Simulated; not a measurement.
# zigzag SiC nanoribbon (N = 3, H/H2 edges): bands by functional and under strain

Aim: is the zigzag SiC nanoribbon (N = 3, H/H2 edges) a metal or a semiconductor?

Method: DFT PBE, plane waves, PAW; relaxation of a wire's period, in the first sound run; inputs show where later runs differ.

Most raw output is cut from this account.

### 1. Set-up

The cell holds 9 atoms: 3 H, 3 Si and 3 C. Its edges and angles: a = 15.345 Å, b = 8.760 Å, c = 3.100 Å, α = 90.0°, β = 90.0°, γ = 90.0°. Vacuum lies along a and b. The structure's axis is c.

### 2. The relaxed wire

Band widths follow the bond lengths, so the wire is relaxed first. The atoms and the third cell vector are free; the box across stays fixed as vacuum. Moments are seeded so that a magnetic state can form if it lies lower. A Fermi-Dirac smearing is set since the result may be a metal. The pressure printed is a third of the stress's trace over the whole box, vacuum included; only the stress along the axis is relaxed.

Input file input.yaml:

```yaml
crystal:
  lattice:
    - [15.345, 0.0, 0.0]
    - [0.0, 8.76, 0.0]
    - [0.0, 0.0, 3.1003709455]
  atoms:
    - { symbol: H, position: [0.228087325, 0.5, 0.0] }
    - { symbol: Si, position: [0.320625611, 0.5, 0.0], spin: 0.5 }
    - { symbol: C, position: [0.55392636, 0.5, 0.0] }
    - { symbol: Si, position: [0.670576735, 0.5, 0.0] }
    - { symbol: C, position: [0.378950798, 0.5, 0.5] }
    - { symbol: Si, position: [0.495601173, 0.5, 0.5] }
    - { symbol: C, position: [0.728901922, 0.5, 0.5], spin: -0.5 }
    - { symbol: H, position: [0.771912675, 0.600456621, 0.5] }
    - { symbol: H, position: [0.771912675, 0.399543379, 0.5] }
magnetization:
  spin_polarized: true
kpoints:
  mp_grid: { grid: [1, 1, 26] }
scf:
  occupations: { method: fermi_dirac, width: 0.05 }
hamiltonian:
  xc: pbe
relax:
  cell: { fix: [a, b, alpha, beta, gamma] }
  max_steps: 60
```

Run with:

```
dft run input.yaml --threads 8 --pin off --max-ram 16384MiB --backend cpu --events-out ev --progress --plain --runs-dir out
```

Run time: 20 s. Hardware: 8 threads of Intel Xeon Platinum 8488C (Sapphire Rapids), shared host; peak memory 1 GiB; 2.4 min of CPU time.

The steps of the relaxation:

| step | energy less that of the first step (eV) | largest force component (eV/Å) | pressure (GPa) | volume (Å³) |
| --- | --- | --- | --- | --- |
| 1 | 0.0000 | 2.9471 | 1.23 | 416.76 |
| 2 | -0.2162 | 1.3916 | 0.54 | 417.97 |
| 3 | -0.2691 | 0.2489 | 0.08 | 419.99 |
| 4 | -0.2700 | 0.0462 | 0.08 | 420.17 |
| 5 | -0.2702 | 0.0065 | 0.00 | 420.66 |
| 6* | -0.2718 | 0.0068 | 0.01 | 420.66 |

Relaxation steps marked * repeat the geometry before them on a plane-wave basis chosen anew for their cell, so energy and pressure can jump there.

Forces are held to the 4 operations that the run works with; a distortion that breaks them can't arise in this run.

| cell as run | before | after | change |
| --- | --- | --- | --- |
| c (Å) | 3.100 | 3.129 | +0.9 % |

The atoms that moved most (Å, along periodic axes as changes of fractional coordinates times the final cell, across vacuum about the mean position):

| atom | dx | dy | dz | length |
| --- | --- | --- | --- | --- |
| H9 | 0.095 | 0.001 | 0.000 | 0.095 |
| H8 | 0.095 | -0.001 | 0.000 | 0.095 |
| C7 | 0.086 | 0.000 | 0.000 | 0.086 |
| H1 | -0.080 | 0.000 | 0.000 | 0.080 |
| Si4 | -0.052 | 0.000 | 0.000 | 0.052 |
| C5 | -0.051 | 0.000 | 0.000 | 0.051 |
| Si6 | -0.044 | 0.000 | 0.000 | 0.044 |
| C3 | -0.037 | 0.000 | 0.000 | 0.037 |

Numbers from this step:

```
energy at zero smearing    : -2705.0462 eV
total moment               : 0.9964 μB
absolute moment            : 1.316 μB
cell length along the wire : 3.129 Å
```

The cell's length comes to 3.129 Å with an absolute moment of 1.32 μB a cell.

### 3. The perfect wire

This step: DFT PBE, plane waves, PAW; channels and complex bands of a perfect wire.

At the relaxed period the Bloch states of the perfect wire are found at each energy: those that move forward count the open channels, and those that decay describe how a disturbance dies away inside the wire itself. An energy step of 0.035 eV is under the 0.039 eV that the program asks for its thermal average at 300 K.

Input file input.yaml:

```yaml
crystal:
  lattice:
    - [15.345, 0.0, 0.0]
    - [0.0, 8.76, 0.0]
    - [0.0, 0.0, 3.1293634426]
  atoms:
    - { symbol: H, position: [0.222856147, 0.5, 0.0] }
    - { symbol: Si, position: [0.319930602, 0.5, 0.0] }
    - { symbol: C, position: [0.551511247, 0.5, 0.0] }
    - { symbol: Si, position: [0.667185845, 0.5, 0.0], spin: 0.07 }
    - { symbol: C, position: [0.375602663, 0.5, 0.5] }
    - { symbol: Si, position: [0.492739605, 0.5, 0.5] }
    - { symbol: C, position: [0.734515994, 0.5, 0.5] }
    - { symbol: H, position: [0.778076586, 0.600332928, 0.5] }
    - { symbol: H, position: [0.778076586, 0.399667072, 0.5] }
magnetization:
  spin_polarized: true
kpoints:
  mp_grid: { grid: [1, 1, 26] }
  band_path: { path: ["Γ", Z], npoints: 50 }
scf:
  occupations: { method: fermi_dirac, width: 0.05 }
hamiltonian:
  xc: pbe
output:
  transmission:
    e_range: [-2, 2]
    de: 0.035
    kmesh: [1, 1]
    reduced_basis: true
    leads: [[0, 0]]
  dos: { e_range: [-5, 4] }
  write_potential: true
  write_density: true
  volumetric_format: npy
  elf: true
```

It took 5.4 min on 8 threads; peak memory 2.6 GiB; 31 min of CPU time.

Numbers from this step:

```yaml
energy_at_zero_smearing: -2705.0461 eV
channels_at_the_energy_nearest_the_fermi_level_spin_up: 0
channels_at_the_energy_nearest_the_fermi_level_spin_down: 0
conductance_of_the_lead_as_this_run_defines_it: 0.006639 G₀
slowest_decay_in_the_lead_at_the_energy_nearest_the_fermi_level: 0.0816 Å⁻¹
band_gap: 0.301 eV
```

The open channels of the lead by energy, zero at the Fermi level:

| energy (eV) | spin up | spin down |
| --- | --- | --- |
| -0.600 | 0 | 0 |
| -0.495 | 1 | 0 |
| -0.390 | 1 | 0 |
| -0.285 | 2 | 0 |
| -0.215 | 2 | 0 |
| -0.110 | 0 | 0 |
| -0.005 | 0 | 0 |
| 0.100 | 0 | 0 |
| 0.205 | 2 | 0 |
| 0.310 | 1 | 1 |
| 0.415 | 1 | 1 |
| 0.485 | 1 | 2 |
| 0.590 | 2 | 2 |
| 0.695 | 2 | 0 |
| 0.800 | 3 | 0 |
| 0.905 | 3 | 0 |
| 1.010 | 3 | 3 |
| 1.115 | 3 | 2 |
| 1.185 | 3 | 3 |
| 1.290 | 3 | 3 |
| 1.395 | 3 | 3 |
| 1.500 | 3 | 3 |
| 1.605 | 3 | 3 |
| 1.710 | 4 | 4 |
| 1.815 | 4 | 3 |
| 1.885 | 4 | 3 |

Spin up; the slowest values at each energy, most degenerate partners merged, listed up to 1.5 1/Å. Im kz of the slowest decaying states against energy, zero at the Fermi level:

| energy (eV) | decay 1 (Å⁻¹) | decay 2 (Å⁻¹) | decay 3 (Å⁻¹) | decay 4 (Å⁻¹) |
| --- | --- | --- | --- | --- |
| -2.0000 | 0.243 | 0.266 | 0.296 | 0.306 |
| -1.7550 | 0.262 | 0.270 | 0.301 | 0.312 |
| -1.5100 | 0.272 | 0.273 | 0.304 | 0.317 |
| -1.2650 | 0.272 | 0.281 | 0.304 | 0.320 |
| -0.9850 | 0.268 | 0.299 | 0.303 | 0.321 |
| -0.7400 | 0.203 | 0.262 | 0.290 | 0.299 |
| -0.4950 | 0.121 | 0.254 | 0.293 | 0.317 |
| -0.2500 | 0.241 | 0.284 | 0.310 | 0.310 |
| -0.0050 | 0.0816 | 0.221 | 0.272 | 0.300 |
| 0.2400 | 0.185 | 0.254 | 0.286 | 0.405 |
| 0.4850 | 0.0621 | 0.0894 | 0.233 | 0.268 |
| 0.7650 | 0.204 | 0.242 | 0.383 | 0.410 |
| 1.0100 | 0.174 | 0.210 | 0.350 | 0.373 |
| 1.2550 | 0.121 | 0.162 | 0.292 | 0.316 |
| 1.5000 | 0.104 | 0.248 | 0.269 | 0.274 |
| 1.7450 | 0.178 | 0.211 | 0.312 | 0.335 |

Spin down; the slowest values at each energy, most degenerate partners merged, listed up to 1.5 1/Å. Im kz of the slowest decaying states against energy, zero at the Fermi level:

| energy (eV) | decay 1 (Å⁻¹) | decay 2 (Å⁻¹) | decay 3 (Å⁻¹) | decay 4 (Å⁻¹) |
| --- | --- | --- | --- | --- |
| -2.0000 | 0.242 | 0.277 | 0.302 | 0.315 |
| -1.7550 | 0.268 | 0.283 | 0.308 | 0.322 |
| -1.5100 | 0.284 | 0.286 | 0.312 | 0.327 |
| -1.2650 | 0.287 | 0.292 | 0.313 | 0.331 |
| -0.9850 | 0.286 | 0.293 | 0.314 | 0.334 |
| -0.7400 | 0.282 | 0.289 | 0.312 | 0.334 |
| -0.4950 | 0.277 | 0.279 | 0.308 | 0.333 |
| -0.2500 | 0.263 | 0.269 | 0.302 | 0.329 |
| -0.0050 | 0.239 | 0.259 | 0.293 | 0.322 |
| 0.2400 | 0.203 | 0.246 | 0.280 | 0.312 |
| 0.4850 | 0.224 | 0.257 | 0.259 | 0.298 |
| 0.7650 | 0.148 | 0.157 | 0.214 | 0.229 |
| 1.0100 | 0.205 | 0.258 | 0.318 | 0.377 |
| 1.2550 | 0.177 | 0.230 | 0.340 | 0.371 |
| 1.5000 | 0.133 | 0.184 | 0.302 | 0.338 |
| 1.7450 | 0.0607 | 0.119 | 0.254 | 0.284 |

Electronic bands along the path, in eV, zero at the Fermi level:

| point | up 14 | up 15 | up 16 | up 17 | down 14 | down 15 | down 16 | down 17 |
| --- | --- | --- | --- | --- | --- | --- | --- | --- |
| Γ | -0.60 | 0.54 | 1.33 | 1.38 | 0.22 | 0.92 | 1.66 | 1.74 |
| halfway | -0.30 | 1.07 | 1.53 | 2.09 | 0.57 | 1.61 | 1.88 | 2.37 |
| Z | -0.37 | 0.29 | 0.70 | 1.94 | 0.42 | 1.09 | 1.12 | 2.15 |

Spin density in the ca plane at fractional y = 0.500, with atoms of H and Si and C within 0.2 Å of it.

Values in units of 1e-2 e/Å³, 24 rows by 16 columns, each cell a mean:
```
 0.0  0.0  0.0  0.0  0.0  0.0  0.0  0.0  0.0  0.0  0.0  0.0  0.0  0.0  0.0  0.0
 0.0  0.0  0.0  0.0  0.0  0.0  0.0  0.0  0.0  0.0  0.0  0.0  0.0  0.0  0.0  0.0
 0.0  0.0  0.0  0.0  0.0  0.0  0.0  0.0  0.0  0.0  0.0  0.0  0.0  0.0  0.0  0.0
 0.0  0.0  0.0  0.0  0.0  0.0  0.0  0.0  0.0  0.0  0.0  0.0  0.0  0.0  0.0  0.0
 0.0  0.0  0.0 -0.1 -0.1 -0.1 -0.1 -0.1 -0.1 -0.1 -0.1 -0.1 -0.1 -0.1  0.0  0.0
-0.1 -0.1 -0.2 -0.4 -0.6 -0.9 -1.1 -1.1 -0.9 -1.1 -1.1 -0.9 -0.6 -0.4 -0.2 -0.1
 0.0 -0.1 -0.3 -0.6 -1.1 -1.7 -2.4 -2.4 -2.0 -2.4 -2.4 -1.7 -1.1 -0.6 -0.3 -0.1
 0.8  0.7  0.5  0.1 -0.3 -0.6 -0.8 -0.9 -0.9 -0.9 -0.8 -0.6 -0.3  0.1  0.5  0.7
 0.4  0.4  0.3  0.1  0.0 -0.1 -0.1 -0.1 -0.1 -0.1 -0.1 -0.1  0.0  0.1  0.3  0.4
-1.4 -1.2 -0.9 -0.5 -0.3 -0.2 -0.1 -0.1 -0.1 -0.1 -0.1 -0.2 -0.3 -0.5 -0.9 -1.2
-3.8 -2.7 -1.4 -0.9 -0.5 -0.2 -0.1  0.0  0.0  0.0 -0.1 -0.2 -0.5 -0.9 -1.4 -2.7
-1.3 -1.1 -0.8 -0.5 -0.2  0.0  0.2  0.4  0.4  0.4  0.2  0.0 -0.2 -0.5 -0.8 -1.1
-0.2 -0.2 -0.2 -0.1  0.0  0.1  0.3  0.3  0.3  0.3  0.3  0.1  0.0 -0.1 -0.2 -0.2
-0.1 -0.1 -0.1 -0.1 -0.2 -0.3 -0.4 -0.5 -0.5 -0.5 -0.4 -0.3 -0.2 -0.1 -0.1 -0.1
 0.0 -0.1 -0.1 -0.3 -0.6 -1.0 -1.5 -2.3 -3.0 -2.3 -1.5 -1.0 -0.6 -0.3 -0.1 -0.1
 0.5  0.4  0.2 -0.1 -0.5 -0.8 -1.2 -1.6 -1.9 -1.6 -1.2 -0.8 -0.5 -0.1  0.2  0.4
 0.5  0.5  0.4  0.2 -0.1 -0.2 -0.3 -0.3 -0.3 -0.3 -0.3 -0.2 -0.1  0.2  0.4  0.5
-0.6 -0.5 -0.3 -0.2 -0.1 -0.1 -0.1 -0.1 -0.1 -0.1 -0.1 -0.1 -0.1 -0.2 -0.3 -0.5
-2.2 -1.6 -0.8 -0.4 -0.2 -0.1 -0.1  0.0  0.0  0.0 -0.1 -0.1 -0.2 -0.4 -0.8 -1.6
-0.4 -0.3 -0.2 -0.1 -0.1  0.0  0.0  0.0  0.0  0.0  0.0  0.0 -0.1 -0.1 -0.2 -0.3
 0.0  0.0  0.0  0.0  0.0  0.0  0.0  0.0  0.0  0.0  0.0  0.0  0.0  0.0  0.0  0.0
 0.0  0.0  0.0  0.0  0.0  0.0  0.0  0.0  0.0  0.0  0.0  0.0  0.0  0.0  0.0  0.0
 0.0  0.0  0.0  0.0  0.0  0.0  0.0  0.0  0.0  0.0  0.0  0.0  0.0  0.0  0.0  0.0
 0.0  0.0  0.0  0.0  0.0  0.0  0.0  0.0  0.0  0.0  0.0  0.0  0.0  0.0  0.0  0.0
```
Columns run along c (3.1 Å), rows up along a (15.3 Å). Atoms in or near the plane, at fractional coordinates: H at (0.00, 0.22), Si at (0.00, 0.32), C at (0.00, 0.55), Si at (0.00, 0.67), C at (0.50, 0.38), Si at (0.50, 0.49), C at (0.50, 0.73).

ELF in the ca plane at fractional y = 0.500, with atoms of H and Si and C within 0.2 Å of it. It is the smooth field of the valence electrons, not physical close to the nuclei.

Values in units of 1e-1, 24 rows by 16 columns, each cell a mean:
```
 0.0  0.0  0.0  0.0  0.0  0.0  0.0  0.0  0.0  0.0  0.0  0.0  0.0  0.0  0.0  0.0
 0.0  0.0  0.0  0.0  0.0  0.0  0.0  0.0  0.0  0.0  0.0  0.0  0.0  0.0  0.0  0.0
 0.0  0.0  0.0  0.0  0.1  0.1  0.1  0.1  0.2  0.1  0.1  0.1  0.1  0.0  0.0  0.0
 0.0  0.0  0.1  0.3  0.5  0.8  1.0  1.2  1.2  1.2  1.0  0.8  0.5  0.3  0.1  0.0
 0.2  0.3  0.7  1.4  2.3  3.2  4.0  4.5  4.7  4.5  4.0  3.2  2.3  1.4  0.7  0.3
 1.3  1.7  3.2  4.7  5.6  5.9  5.6  4.7  4.3  4.7  5.6  5.9  5.6  4.7  3.2  1.7
 2.9  4.4  7.3  8.7  8.9  8.5  6.6  3.3  2.0  3.3  6.6  8.5  8.9  8.7  7.3  4.4
 3.1  2.8  4.5  7.0  8.4  8.7  8.3  7.6  7.1  7.6  8.3  8.7  8.4  7.0  4.5  2.8
 4.9  4.5  3.8  3.5  3.6  3.3  2.8  2.4  2.2  2.4  2.8  3.3  3.6  3.5  3.8  4.5
 8.5  8.5  8.2  7.5  6.0  4.0  2.1  1.0  0.7  1.0  2.1  4.0  6.0  7.5  8.2  8.5
 1.3  2.5  5.9  7.9  8.1  7.8  6.2  3.6  2.4  3.6  6.2  7.8  8.1  7.9  5.9  2.5
 5.8  6.8  8.2  8.9  8.8  7.9  5.2  2.7  2.4  2.7  5.2  7.9  8.8  8.9  8.2  6.8
 3.6  3.8  4.2  4.5  4.1  3.2  2.7  3.5  4.4  3.5  2.7  3.2  4.1  4.5  4.2  3.8
 0.5  0.7  1.5  3.2  5.3  7.1  8.2  8.7  8.9  8.7  8.2  7.1  5.3  3.2  1.5  0.7
 2.1  3.1  5.4  7.1  7.7  7.6  6.1  3.5  2.7  3.5  6.1  7.6  7.7  7.1  5.4  3.1
 1.9  2.7  5.8  8.3  9.0  8.9  7.9  5.7  4.5  5.7  7.9  8.9  9.0  8.3  5.8  2.7
 4.5  3.3  2.5  3.7  5.4  6.0  5.8  5.3  5.1  5.3  5.8  6.0  5.4  3.7  2.5  3.3
 9.5  9.4  8.8  7.7  5.8  3.2  1.5  0.9  0.7  0.9  1.5  3.2  5.8  7.7  8.8  9.4
10.0 10.0 10.0  9.9  9.5  7.0  2.2  0.3  0.2  0.3  2.2  7.0  9.5  9.9 10.0 10.0
10.0 10.0 10.0  9.8  9.4  6.2  1.4  0.2  0.1  0.2  1.4  6.2  9.4  9.8 10.0 10.0
 9.4  9.3  9.0  7.8  5.2  1.8  0.2  0.1  0.0  0.1  0.2  1.8  5.2  7.8  9.0  9.3
 4.4  4.0  3.1  1.8  0.6  0.2  0.0  0.0  0.0  0.0  0.0  0.2  0.6  1.8  3.1  4.0
 0.2  0.2  0.1  0.1  0.0  0.0  0.0  0.0  0.0  0.0  0.0  0.0  0.0  0.1  0.1  0.2
 0.0  0.0  0.0  0.0  0.0  0.0  0.0  0.0  0.0  0.0  0.0  0.0  0.0  0.0  0.0  0.0
```
Columns run along c (3.1 Å), rows up along a (15.3 Å). Atoms in or near the plane, at fractional coordinates: H at (0.00, 0.22), Si at (0.00, 0.32), C at (0.00, 0.55), Si at (0.00, 0.67), C at (0.50, 0.38), Si at (0.50, 0.49), C at (0.50, 0.73).

ELF of down spins in the ca plane at fractional y = 0.500, with atoms of H and Si and C within 0.2 Å of it. It is the smooth field of the valence electrons, not physical close to the nuclei.

Values in units of 1e-1, 24 rows by 16 columns, each cell a mean:
```
 0.0  0.0  0.0  0.0  0.0  0.0  0.0  0.0  0.0  0.0  0.0  0.0  0.0  0.0  0.0  0.0
 0.0  0.0  0.0  0.0  0.0  0.0  0.0  0.0  0.0  0.0  0.0  0.0  0.0  0.0  0.0  0.0
 0.0  0.0  0.0  0.1  0.1  0.2  0.2  0.2  0.2  0.2  0.2  0.2  0.1  0.1  0.0  0.0
 0.0  0.1  0.1  0.3  0.7  1.0  1.3  1.5  1.5  1.5  1.3  1.0  0.7  0.3  0.1  0.1
 0.2  0.3  0.7  1.5  2.5  3.5  4.3  4.9  5.1  4.9  4.3  3.5  2.5  1.5  0.7  0.3
 1.4  1.9  3.4  4.9  5.7  6.1  5.7  4.8  4.4  4.8  5.7  6.1  5.7  4.9  3.4  1.9
 3.3  5.0  7.7  8.9  8.9  8.5  6.6  3.3  2.0  3.3  6.6  8.5  8.9  8.9  7.7  5.0
 3.8  3.5  5.2  7.6  8.7  8.9  8.5  7.7  7.2  7.7  8.5  8.9  8.7  7.6  5.2  3.5
 5.5  5.0  4.3  4.0  4.1  3.7  3.1  2.6  2.4  2.6  3.1  3.7  4.1  4.0  4.3  5.0
 8.6  8.5  8.3  7.6  6.1  4.1  2.2  1.0  0.7  1.0  2.2  4.1  6.1  7.6  8.3  8.5
 1.3  2.5  5.8  7.8  8.1  7.8  6.3  3.7  2.5  3.7  6.3  7.8  8.1  7.8  5.8  2.5
 5.8  6.8  8.2  8.9  8.9  8.1  5.6  3.0  2.6  3.0  5.6  8.1  8.9  8.9  8.2  6.8
 3.7  3.9  4.4  4.7  4.4  3.5  3.0  3.8  4.8  3.8  3.0  3.5  4.4  4.7  4.4  3.9
 0.6  0.8  1.6  3.3  5.4  7.2  8.3  8.8  8.9  8.8  8.3  7.2  5.4  3.3  1.6  0.8
 2.2  3.3  5.6  7.2  7.7  7.6  6.0  3.5  2.6  3.5  6.0  7.6  7.7  7.2  5.6  3.3
 2.2  3.1  6.2  8.5  9.1  8.9  7.9  5.7  4.4  5.7  7.9  8.9  9.1  8.5  6.2  3.1
 5.2  3.8  2.9  4.1  5.8  6.3  6.0  5.4  5.1  5.4  6.0  6.3  5.8  4.1  2.9  3.8
 9.7  9.5  9.1  8.1  6.2  3.6  1.6  0.9  0.7  0.9  1.6  3.6  6.2  8.1  9.1  9.5
10.0 10.0 10.0  9.9  9.7  7.5  2.4  0.3  0.2  0.3  2.4  7.5  9.7  9.9 10.0 10.0
10.0 10.0 10.0  9.9  9.7  6.7  1.6  0.2  0.1  0.2  1.6  6.7  9.7  9.9 10.0 10.0
 9.8  9.7  9.5  8.5  5.9  2.1  0.3  0.1  0.0  0.1  0.3  2.1  5.9  8.5  9.5  9.7
 6.3  5.7  4.4  2.6  0.9  0.2  0.0  0.0  0.0  0.0  0.0  0.2  0.9  2.6  4.4  5.7
 0.4  0.4  0.2  0.1  0.0  0.0  0.0  0.0  0.0  0.0  0.0  0.0  0.0  0.1  0.2  0.4
 0.0  0.0  0.0  0.0  0.0  0.0  0.0  0.0  0.0  0.0  0.0  0.0  0.0  0.0  0.0  0.0
```
Columns run along c (3.1 Å), rows up along a (15.3 Å). Atoms in or near the plane, at fractional coordinates: H at (0.00, 0.22), Si at (0.00, 0.32), C at (0.00, 0.55), Si at (0.00, 0.67), C at (0.50, 0.38), Si at (0.50, 0.49), C at (0.50, 0.73).

By hand: the program gives 3.8267 × 10^11 S/m² over the cell's cross-section of 134.42 Å² = 1.344 × 10^-18 m², so one cell conducts 5.144 × 10^-7 S. Divided by G0 = 2e²/h = 7.748 × 10^-5 S this is 0.00664 G0, a resistance of 1944 kΩ.

At the computed energy nearest the Fermi level there are 0 spin-up and 0 spin-down channels, and the thermal average gives 0.00664 G₀; the gap is 0.30 eV.

### 4. Another level of theory, level LDA, cutoff 420 eV

This step: DFT LDA, plane waves, PAW; bands of a perfect wire at the PBE geometry.

The atoms stay at the PBE geometry and the functional changes. At fixed atoms LDA and the gradient-corrected functionals usually give like bands; this run checks that. Against the first PBE run of this kind, the mesh along the wire has 20 points against 26.

input.yaml, the sections that differ from step 3:

```yaml
kpoints:
  mp_grid: { grid: [1, 1, 20] }
  band_path: { path: ["Γ", Z], npoints: 50 }
hamiltonian:
  xc: lda
# crystal, magnetization, scf: as in step 3
# output: removed
```

The job ended after 12 s (8 threads; peak memory 1.2 GiB; 86 s of CPU time).

This step gave:

* energy at zero smearing: -2598.1688 eV
* total moment: 0.5341 μB
* absolute moment: 0.6314 μB
* band gap: 0 eV

The electronic bands at the labelled points (eV, zero at the Fermi level):

| point | up 14 | up 15 | up 16 | up 17 | down 14 | down 15 | down 16 | down 17 |
| --- | --- | --- | --- | --- | --- | --- | --- | --- |
| Γ | -0.33 | 0.73 | 1.39 | 1.50 | -0.09 | 0.84 | 1.55 | 1.61 |
| halfway | -0.03 | 1.17 | 1.71 | 2.19 | 0.22 | 1.37 | 1.81 | 2.30 |
| Z | -0.23 | 0.50 | 0.78 | 1.91 | 0.10 | 0.73 | 0.91 | 1.99 |

Bands cross the Fermi level, where there was a gap of 0.301 eV under PBE at the relaxed period, with an absolute moment of 0.63 μB a cell.

### 5. Another level of theory, level PBEsol, cutoff 420 eV

This step: DFT PBEsol, plane waves, PAW; bands of a perfect wire at the PBE geometry.

input.yaml, as its differences from that of step 4:

```diff
@@ -23,2 +23,2 @@
 hamiltonian:
-  xc: lda
+  xc: pbesol
```

Elapsed: 10 s, on 8 threads; peak memory 1.2 GiB; 76 s of CPU time.

The electronic bands at the labelled points (eV, zero at the Fermi level):

| point | up 14 | up 15 | up 16 | up 17 | down 14 | down 15 | down 16 | down 17 |
| --- | --- | --- | --- | --- | --- | --- | --- | --- |
| Γ | -0.57 | 0.60 | 1.33 | 1.43 | 0.17 | 0.97 | 1.69 | 1.73 |
| halfway | -0.28 | 1.08 | 1.58 | 2.12 | 0.51 | 1.57 | 1.93 | 2.39 |
| Z | -0.36 | 0.29 | 0.69 | 1.88 | 0.36 | 1.01 | 1.07 | 2.08 |

The gap is 0.285 eV, against 0.301 eV under PBE at the relaxed period, with an absolute moment of 1.27 μB a cell.

### 6. Levels at the same atoms, level r2SCAN, cutoff 500 eV

This step: DFT r2SCAN, plane waves, PAW; bands of a perfect wire at the PBE geometry.

The atoms stay at the PBE geometry and the functional changes. r2SCAN also reads the kinetic-energy density; it often gives larger moments and wider gaps than PBE, at a higher cost. Against the first PBE run of this kind, the cutoff is 500 eV against 420 and the mesh along the wire has 20 points against 26.

input.yaml, as its differences from that of step 5:

```diff
@@ -23,2 +23,2 @@
 hamiltonian:
-  xc: pbesol
+  xc: r2scan
```

The job ended after 21 s (8 threads; peak memory 1.9 GiB).

Electronic bands along the path, in eV, zero at the Fermi level:

| point | up 14 | up 15 | up 16 | up 17 | down 14 | down 15 | down 16 | down 17 |
| --- | --- | --- | --- | --- | --- | --- | --- | --- |
| Γ | -0.68 | 0.82 | 1.57 | 1.70 | 0.70 | 1.47 | 2.22 | 2.23 |
| halfway | -0.38 | 1.24 | 1.85 | 2.46 | 1.08 | 2.09 | 2.45 | 2.95 |
| Z | -0.45 | 0.35 | 0.82 | 2.23 | 0.93 | 1.53 | 1.61 | 2.61 |

The gap is 0.41 eV, against 0.301 eV under PBE at the relaxed period, with an absolute moment of 1.58 μB a cell.

(Part 1 of 2 ends here.)

[Logs are printed without paths, hosts, clocks, repeated set-up lines and the standing remarks that a program may print on its own settings, such as how far it seeks lower states.]

[Hosts, paths, dates, database ids (printed as entryN), source tags and the programs' standing remarks are cut or masked in the printed files.]
